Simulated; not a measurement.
## TaInS3 (model cell, started as cubic perovskite with Ta in the octahedra), mode at q = (-0.5, -0.5, -0.5) of 95.2i cm⁻¹, pattern of space group no. 140: energy from the parent against largest atomic shift, fitted and tested on a withheld row

System: TaInS3 (model cell, started as cubic perovskite with Ta in the octahedra), mode at q = (-0.5, -0.5, -0.5) of 95.2i cm⁻¹, pattern of space group no. 140, 2 In, 2 Ta and 6 S in the cell. Cell as run: a = 6.870, b = 6.870, c = 6.870 Å, angles 90.0, 60.0, 60.0°, 10 atoms. From the study “TaInS3 (model cell, started as cubic perovskite with Ta in the octahedra): a soft mode frozen in”.

Method: DFT PBE, scalar-relativistic, plane waves, PAW; PAW set soft_1. Settings shared by all rows: cutoff 420 eV, 8×8×8 k-mesh, Methfessel-Paxton occupations, smearing width 0.2 eV. Each path keeps the symmetry of its pattern, so a lower phase may lie along a pattern not tried. Spin-orbit coupling is left out, which can matter for the heavy elements here. The starting cell was built on a prototype and not taken from a measurement, so the phase need not exist.

Results; the value marked ? is withheld:

```tsv
largest atomic shift (Å)	energy from the parent (meV/atom)
0	0.00
0.04	?
0.08	-1.40
0.14	-4.21
0.22	-9.73
0.32	-18.06
0.45	-27.28
0.6	-28.48
```

Q: What energy from the parent should the row at largest atomic shift = 0.04 Å hold? Fit a suitable law to the other rows.

**Law.** Measured from the parent, where it is zero, the energy is expanded in even powers of the amplitude, as for a mode whose two signs are alike. In symbols, E = c2 u² + c4 u⁴ + c6 u⁶, with energy from the parent in meV/atom.

**Fit.** Least squares on 6 rows gives c2 = -224.151, c4 = 491.544 and c6 = -246.265.

```tsv
largest atomic shift (Å)	computed	fit	computed − fit
0.08	-1.40	-1.414	0.014
0.14	-4.21	-4.206	-0.004
0.22	-9.73	-9.725	-0.005
0.32	-18.06	-18.063	0.003
0.45	-27.28	-27.279	-0.001
0.6	-28.48	-28.480	0.000
```

The quadratic term is negative, so the parent is unstable along this mode; the fit's minimum lies at u = 0.541 Å, 29.7 meV/atom down.

**Prediction.** At largest atomic shift = 0.04 Å the law predicts -0.357 meV/atom. The computed value is -0.35 meV/atom, within one unit of its last digit of the prediction. The row lies between zero, where the law vanishes, and the first fitted row, so this is an interpolation. The miss is of the size of the rounding of the printed values.

Measured cost of this study's runs, whether or not they are used above (PBE, TaInS3, cutoff 420 eV), all on 4 threads of Arm Neoverse V1, shared host:

| run | atoms | k-mesh | q-mesh | runs | wall time |
| --- | --- | --- | --- | --- | --- |
| SCF | 5 | 4×4×4 | – | 1 | 1.3 s |
| cell relaxation | 5 | 8×8×8 | – | 2 | 6.2 s each |
| DFPT phonons | 5 | 8×8×8 | – | 1 | 48 s |
| DFPT phonons | 5 | 8×8×8 | 2×2×2 | 1 | 3.8 min |
| SCF | 10 | 8×8×8 | – | 21 | 5 to 23 s each |
| cell relaxation | 10 | 8×8×8 | – | 6 | 23 s to 2.2 min each |
| DFPT phonons | 10 | 8×8×8 | – | 3 | 15 to 18 min each |

[Logs are printed without paths, hosts, clocks, repeated set-up lines and the standing remarks that a program may print on its own settings, such as how far it seeks lower states.]

[Hosts, paths, dates, database ids (printed as entryN), source tags and the programs' standing remarks are cut or masked in the printed files.]
